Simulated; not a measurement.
# WO2 monolayer (1T): modes against uniaxial strain along the armchair direction, normal to a, with the width clamped, part 2 of 2

Aim: how do the optical modes of WO2 monolayer (1T) shift and split under this strain?

DFT LDA, scalar-relativistic, plane waves, PAW; PAW set soft_1.

So far, highest optical mode at the zone centre (no LO-TO term) (cm⁻¹): step 5 (modes at rest) 627; step 7 (strain 5 %) 603.

## Step 8: Relaxation of a member: uniaxial strain of -3 % along the armchair direction, normal to a, with the width clamped

The cell takes a uniaxial strain of -3 % along the armchair direction, normal to a, with the width clamped. The cell is held, and the atoms relax in it.

The input, input.yaml:

```yaml
crystal:
  lattice:
    - [2.8545574223, 0.0, 0.0]
    - [-1.4272787112, 2.3979556668, 0.0]
    - [0.0, 0.0, 28.308]
  atoms:
    - { symbol: W, position: [0.0, 0.0, 0.3532570298] }
    - { symbol: O, position: [0.3385299262, 0.6770598524, 0.3956134762] }
    - { symbol: O, position: [0.6614700738, 0.3229401476, 0.3109005834] }
  periodic: [true, true, false]
kpoints:
  mp_grid: { grid: [18, 18, 1] }
hamiltonian:
  xc: lda
  pseudopotentials: { kind: paw, paw: { folder: soft_1 }, xc_functional: pbe }
scf:
  occupations: { method: methfessel_paxton, width: 0.2 }
output:
  forces: true
  stress: true
  eigenvalues: true
relax:
  adjacent_minimum: "off"
  f_tol: 0.001
  max_steps: 60
```

Started as:

```console
> dft run input.yaml --threads 4 --pin off --max-ram 16384MiB --backend cpu --events-out ev --progress --plain --runs-dir out
```

It took 7.3 s on 4 threads of AMD EPYC 9R45, shared host; peak memory 0.65 GiB.

Step by step:

```
step  energy less that of the first step (eV)  largest force component (eV/Å)
   1                                   0.0000                          0.1954
   2                                  -0.0028                          0.0648
   3                                  -0.0032                          0.0109
   4                                  -0.0032                          0.0001
   5                                  -0.0032                          0.0001
```

Forces are held to the 4 operations that the run works with; a distortion that breaks them can't arise in this run.

The atoms that moved most (Å):

```
atom     dx      dy      dz  length
  O2  0.000   0.012   0.008   0.015
  O3  0.000  -0.012  -0.008   0.015
```

The relaxed structure:

```cif
data_structure
_symmetry_space_group_name_H-M 'P 1'
_symmetry_Int_Tables_number 1
_cell_length_a 2.8546
_cell_length_b 2.7906
_cell_length_c 28.3080
_cell_angle_alpha 90.000
_cell_angle_beta 90.000
_cell_angle_gamma 120.761
_cell_volume 193.77
loop_
_atom_site_label
_atom_site_type_symbol
_atom_site_fract_x
_atom_site_fract_y
_atom_site_fract_z
_atom_site_occupancy
W1 W 0.00000 0.00000 0.35326 1
O2 O 0.34108 0.68217 0.39591 1
O3 O 0.65892 0.31783 0.31061 1
```

Numbers from this step:

* area per atom: 2.282 Å²

The largest force component left is 0.058 meV/Å.

## Step 9: Modes of this member: uniaxial strain of -3 % along the armchair direction, normal to a, with the width clamped

The zone-centre modes follow for uniaxial strain of -3 % along the armchair direction, normal to a, with the width clamped.

input.yaml, the sections that differ from step 8:

```yaml
crystal:
  lattice:
    - [2.8545574223, 0.0, 0.0]
    - [-1.4272787112, 2.3979556668, 0.0]
    - [0.0, 0.0, 28.308]
  atoms:
    - { symbol: W, position: [0.0, 0.0, 0.3532570298] }
    - { symbol: O, position: [0.3410842675, 0.6821685349, 0.3959054202] }
    - { symbol: O, position: [0.6589157325, 0.3178314651, 0.3106086394] }
  periodic: [true, true, false]
output:
  eigenvalues: true
phonons:
  method: dfpt
# kpoints, hamiltonian, scf: as in step 8
# relax: removed
```

Wall time 25 s (4 threads); peak memory 1.1 GiB; 94 s of CPU time.

This step gave:

| Item | Value |
| --- | --- |
| sum-rule residual before enforcement | 2.68e-5 eV/Å² |
| highest optical mode at the zone centre (no LO-TO term) | 635.0 cm⁻¹ |
| lowest optical zone-centre mode | 354.1 cm⁻¹ |

Patterns of degenerate modes are one choice out of their space. Modes at Γ, with each element's share of the kinetic energy:

```
mode  frequency (cm⁻¹)  symmetry  W %  O %
   1               0.0  acoustic   85   15
   2               0.0  acoustic   85   15
   3               0.0  acoustic   85   15
   4             354.1        Au   15   85
   5             381.7        Bu   15   85
   6             431.3        Ag    0  100
   7             433.4        Bg    0  100
   8             614.5        Bu   15   85
   9             635.0        Ag    0  100
```

The lowest optical mode is real, 354 cm⁻¹, and the highest lies at 635.0 cm⁻¹.

## Step 10: The series together

The members are set side by side, also those not shown above.

Energies are extrapolated to zero smearing, and E0 is that at rest; the cell is clamped and the atoms are relaxed; all runs use 18×18×1 k points and Methfessel-Paxton smearing of 0.2 eV. State of the crystal along the series:

```
strain (%)  E - E0 (meV/atom)
        -3              7.613
        -2              3.253
        -1              0.766
         0                  0
         1             0.7304
         2              3.034
         3              6.957
         4              12.37
         5              19.13
```

Optical modes are counted from below at rest and tracked from member to member by their patterns, and modes that stay within 0.3 cm⁻¹ of each other stand once; labels, where given, are those at rest, then, where named, those of the strained cell; the cell is clamped and the atoms are relaxed; all runs use 18×18×1 k points and Methfessel-Paxton smearing of 0.2 eV. Optical modes along the series:

```
strain (%)  optical mode 1 Eu to Bu single part (cm⁻¹)  optical mode 2 Eu to Au single part (cm⁻¹)  optical mode 3 Eg to Bg single part (cm⁻¹)  optical mode 4 Eg to Ag single part (cm⁻¹)  optical mode 5 A2u to Bu (cm⁻¹)  optical mode 6 A1g to Ag (cm⁻¹)
        -3                                       381.7                                       354.1                                       433.4                                       431.3                            614.5                              635
        -2                                       370.4                                       357.2                                         432                                       422.4                            603.4                            634.1
        -1                                       361.1                                       356.8                                       423.6                                       414.8                            594.2                            631.2
         0                                       354.9                                       354.9                                       411.7                                       411.7                            586.4                            627.1
         1                                       350.7                                       353.6                                       405.9                                       416.4                            579.4                            623.9
         2                                       346.7                                       351.8                                       405.3                                       418.2                              573                            620.2
         3                                       342.2                                       348.5                                       403.2                                       414.1                            566.9                            615.4
         4                                       337.2                                       344.6                                       397.6                                       409.4                            561.4                            609.3
         5                                       331.6                                       340.6                                       391.3                                       408.7                            556.1                            602.5
```

Value and slope at zero strain of a cubic (a lower polynomial where under five rows exist) through the rows within 2 % of rest. Slopes at rest:

```
                               mode  frequency (cm⁻¹)  shift per percent of strain (cm⁻¹)
optical mode 1 Eu to Bu single part             354.9                               -4.99
optical mode 2 Eu to Au single part             355.2                               -1.65
optical mode 3 Eg to Bg single part             412.6                               -9.58
optical mode 4 Eg to Ag single part             412.9                                1.41
           optical mode 5 A2u to Bu             586.4                               -7.35
           optical mode 6 A1g to Ag             627.4                               -3.68
```

## Step 11: What came out

```
members                                                          : 9
highest optical mode at the zone centre (no LO-TO term), at rest : 627.1 cm⁻¹
optical mode 3 Eg to Bg single part, shift per percent           : -9.58 cm⁻¹
optical mode 4 Eg to Ag single part, shift per percent           : 1.41 cm⁻¹
optical mode 5 A2u to Bu, shift per percent                      : -7.35 cm⁻¹
optical mode 6 A1g to Ag, shift per percent                      : -3.68 cm⁻¹
```

**Reading.** The strain lowers the symmetry: the level at 411.7 cm⁻¹ splits, into 391.3 and 408.7 cm⁻¹ at +5 %. Within 2 % of rest several modes bend away from a straight line, so single slopes hold only near rest. The width is clamped, so the contraction across the strain that a free sheet shows is left out. These are harmonic frequencies at zero temperature: anharmonic shifts, linewidths and thermal expansion are left out. Spin-orbit coupling is left out, which can matter for the heavy elements here. With no gap, or one that is small against the smearing, the frequencies hang on the k mesh and the smearing, most of all near Kohn anomalies. A semilocal functional can close a gap that the real compound would have, so the metallic treatment may be an artefact of the level. The starting cell was built on a prototype and not taken from a measurement. The PAW files were made for PBE; the program adapts parts of them to the functional of the run, but their partial waves stay those of PBE, an approximation that was not tested in this session. Only the zone centre was solved, so an instability at another wavevector cannot show here.

[Logs are printed without paths, hosts, clocks, repeated set-up lines and the standing remarks that a program may print on its own settings, such as how far it seeks lower states.]

[Hosts, paths, dates, database ids (printed as entryN), source tags and the programs' standing remarks are cut or masked in the printed files.]
